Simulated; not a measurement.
**diamond-structure Si, size series (216 atoms): close-ups with forces and charges**

The cell holds 216 atoms: 216 Si. Cell: a = 16.293 Å, b = 16.293 Å, c = 16.293 Å, α = 90.0°, β = 90.0°, γ = 90.0°. It derives from Si (diamond-structure), repeated 3×3×3. Diamond-structure Si (a = 5.431 Å), 3 x 3 x 3 conventional cells; every coordinate displaced by a Gaussian of 0.05 Å.

Computed with an electronic-structure code: Kohn-Sham DFT, PBE, PAW (set soft_2), plane waves; cutoff 420 eV, Γ point, fixed occupations. Geometry: the geometry as built.

The whole cell was solved; only parts of it are printed.

A closer look about Si35, which bears the longest force: 22 atoms, nearest first, numbered in the order of the input, with positions taken from that point.

```csv
atom,x,y,z,distance (Å),bonds,Löwdin charge (e),Fx,Fy,Fz (eV/Å)
Si35,0.00,0.00,0.00,0.00,4,0.02,1.74,1.57,-2.31
Si182,-1.38,-1.25,1.14,2.18,4,0.05,-0.18,-1.30,1.91
Si36,1.50,1.42,1.33,2.45,4,0.04,-0.71,-1.13,-0.50
Si34,1.41,-1.37,-1.57,2.52,4,0.03,0.18,1.48,1.42
Si184,-1.31,1.43,-1.64,2.54,4,0.03,0.52,-0.54,2.17
Si191,-2.64,0.07,2.61,3.71,4,0.03,-0.68,-0.08,0.42
Si41,0.02,-2.65,2.60,3.71,4,0.03,0.26,0.70,-0.49
Si205,-2.67,2.67,-0.13,3.77,4,0.04,1.29,1.51,-0.85
Si65,0.14,2.81,2.51,3.77,4,0.03,-0.08,0.15,1.61
Si181,-2.56,-2.78,-0.12,3.78,4,0.04,-1.13,1.46,-0.68
Si33,0.05,-2.64,-2.79,3.84,4,0.04,0.29,-0.47,-1.29
Si47,2.84,0.00,2.65,3.88,4,0.04,0.05,0.16,-0.19
Si37,2.84,-2.64,-0.24,3.88,4,0.04,-0.45,-0.01,1.29
Si183,-2.67,0.09,-2.86,3.91,4,0.05,0.23,-0.62,-0.68
Si61,2.79,2.76,0.00,3.92,4,0.04,-0.09,-0.07,-1.59
Si57,0.08,2.76,-2.86,3.97,4,0.05,0.45,0.74,-0.09
Si39,2.80,0.04,-2.85,4.00,4,0.04,0.08,0.12,0.03
Si180,-3.97,1.46,1.18,4.39,4,0.04,-0.84,-1.36,0.97
Si12,1.42,-3.98,1.24,4.40,4,0.03,0.16,-0.14,-0.44
Si192,-1.25,1.46,3.97,4.41,4,0.03,0.35,-0.07,-0.40
Si160,-1.18,-3.99,-1.46,4.41,4,0.05,-0.14,-0.80,0.53
Si206,-1.29,4.11,1.26,4.49,4,0.03,-0.40,0.76,-0.41
```

The column of bonds counts only the pairs Si-Si within 2.88 Å; other neighbours, such as metal atoms beside each other in a compound, aren't counted, and periodic images can show an atom twice.

The surroundings of Si53, picked at random, nearest first, numbered as they follow in the input and with coordinates relative to it.

```csv
atom,x,y,z,distance (Å),bonds,Löwdin charge (e),Fx,Fy,Fz (eV/Å)
Si53,0.00,0.00,0.00,0.00,4,0.04,-0.33,0.79,-0.53
Si28,-1.37,-1.29,1.33,2.31,4,0.04,-0.03,-0.33,0.27
Si32,1.36,-1.33,-1.35,2.33,4,0.05,-0.78,0.55,-0.46
Si54,1.30,1.46,1.28,2.33,4,0.03,-0.24,-0.70,1.47
Si50,-1.39,1.43,-1.39,2.43,4,0.04,1.13,-0.56,-0.33
Si99,2.65,-2.58,-0.04,3.70,4,0.05,0.16,-1.77,0.32
Si31,-0.04,-2.67,-2.60,3.73,4,0.03,-0.30,0.26,-1.61
Si123,2.63,2.74,-0.03,3.80,4,0.04,1.07,0.25,-0.18
Si39,-0.05,-2.70,2.67,3.80,4,0.04,0.08,0.12,0.03
Si121,2.65,-0.02,-2.73,3.80,4,0.03,0.22,1.22,-0.25
Si51,-2.70,2.70,-0.02,3.82,4,0.04,-0.91,0.67,0.36
Si27,-2.76,-2.66,0.04,3.83,4,0.04,-0.03,0.35,-0.75
Si57,-2.76,0.02,2.67,3.84,4,0.05,0.45,0.74,-0.09
Si129,2.73,0.03,2.71,3.85,4,0.03,-0.92,-0.19,-0.93
Si49,-2.67,0.06,-2.78,3.86,4,0.05,-1.04,0.44,0.57
Si63,-0.11,2.80,2.73,3.92,4,0.04,0.70,-0.13,-1.37
Si55,0.04,2.78,-2.81,3.95,4,0.04,-0.71,0.62,1.40
Si100,4.01,-1.35,1.24,4.41,4,0.04,0.41,1.28,0.87
Si58,-1.35,1.41,4.00,4.45,4,0.04,-0.88,-0.53,1.38
Si26,-1.44,-4.00,-1.33,4.46,4,0.04,0.12,-0.67,0.02
Si30,1.36,-4.04,1.30,4.46,4,0.04,-0.01,0.71,0.62
Si40,1.31,-1.35,4.08,4.49,4,0.04,-0.53,0.81,-0.45
Si176,-4.09,-1.32,-1.43,4.53,4,0.03,-0.18,0.20,0.62
Si122,4.04,1.47,-1.44,4.53,4,0.04,-0.66,-0.81,0.21
Si70,1.30,1.45,-4.09,4.53,4,0.03,0.94,-1.29,-0.64
Si44,-1.43,-1.24,-4.12,4.54,4,0.04,0.84,-1.55,0.54
Si52,-1.42,4.13,1.31,4.56,4,0.04,0.30,-0.01,-0.17
Si198,-4.14,1.46,1.43,4.61,4,0.04,0.81,-1.15,-1.55
Si56,1.45,4.15,-1.40,4.61,4,0.04,-2.05,-0.35,0.55
Si29,-0.03,-5.33,0.06,5.33,4,0.03,-0.62,-1.29,-0.86
Si125,5.34,0.04,-0.12,5.34,4,0.03,0.54,0.37,0.72
Si69,-0.05,0.03,-5.44,5.44,4,0.04,0.31,0.75,0.14
Si197,-5.52,0.03,0.03,5.52,4,0.04,0.94,0.16,-0.30
Si61,-0.05,0.02,5.52,5.52,4,0.04,-0.09,-0.07,-1.59
Si5,-0.06,5.53,-0.06,5.53,4,0.03,1.17,-0.73,0.70
Si98,4.01,-4.02,-1.29,5.82,4,0.04,-0.41,-0.14,-0.50
Si184,-4.16,-1.31,3.88,5.84,4,0.03,0.52,-0.54,2.17
Si64,1.28,4.12,3.99,5.88,4,0.03,-0.04,0.27,1.26
Si130,4.08,1.34,4.01,5.88,4,0.04,-0.02,0.36,1.01
Si34,-1.43,-4.11,3.96,5.88,4,0.03,0.18,1.48,1.42
Si116,4.03,-1.31,-4.09,5.88,4,0.04,0.06,-0.81,-0.13
Si124,4.05,4.05,1.33,5.89,4,0.04,-0.76,0.74,-0.36
Si174,-4.10,-4.03,1.31,5.89,4,0.04,-0.68,-0.16,0.45
Si46,1.25,-4.00,-4.16,5.90,4,0.03,1.00,0.23,1.37
Si214,-4.03,1.44,-4.14,5.95,4,0.03,-1.07,-0.66,0.94
Si200,-4.07,4.14,-1.35,5.96,4,0.04,-0.14,-0.30,-0.09
```

The column of bonds counts only the pairs Si-Si within 2.88 Å; other neighbours, such as metal atoms beside each other in a compound, aren't counted, and periodic images can show an atom twice.

Length of the force by element:

```csv
element,coordination,atoms,mean length of the force (eV/Å),spread,least,most
Si,all,216,1.31,0.549,0.0871,3.29
```

The mean of these charges, 0.038 e, is only the charge that the projection spills.

Löwdin charges by element (they lack the spilled electrons, 0.038 e an atom on average):

```csv
element,coordination,atoms,mean charge (e),spread,least,most
Si,all,216,0.038,0.0061,0.021,0.0496
```

Only the Γ point is sampled, in a cell whose shortest periodic width is 16 Å. The Löwdin charges lack the electrons that the projection spills, 0.038 e an atom on average.

The run (SCF and DOS, PBE, Si, 216 atoms, k-mesh 1×1×1, cutoff 420 eV) took 3 min on 4 threads of Arm Neoverse V1, shared host.

[Logs are printed without paths, hosts, clocks, repeated set-up lines and the standing remarks that a program may print on its own settings, such as how far it seeks lower states.]

[Hosts, paths, dates, database ids (printed as entryN), source tags and the programs' standing remarks are cut or masked in the printed files.]
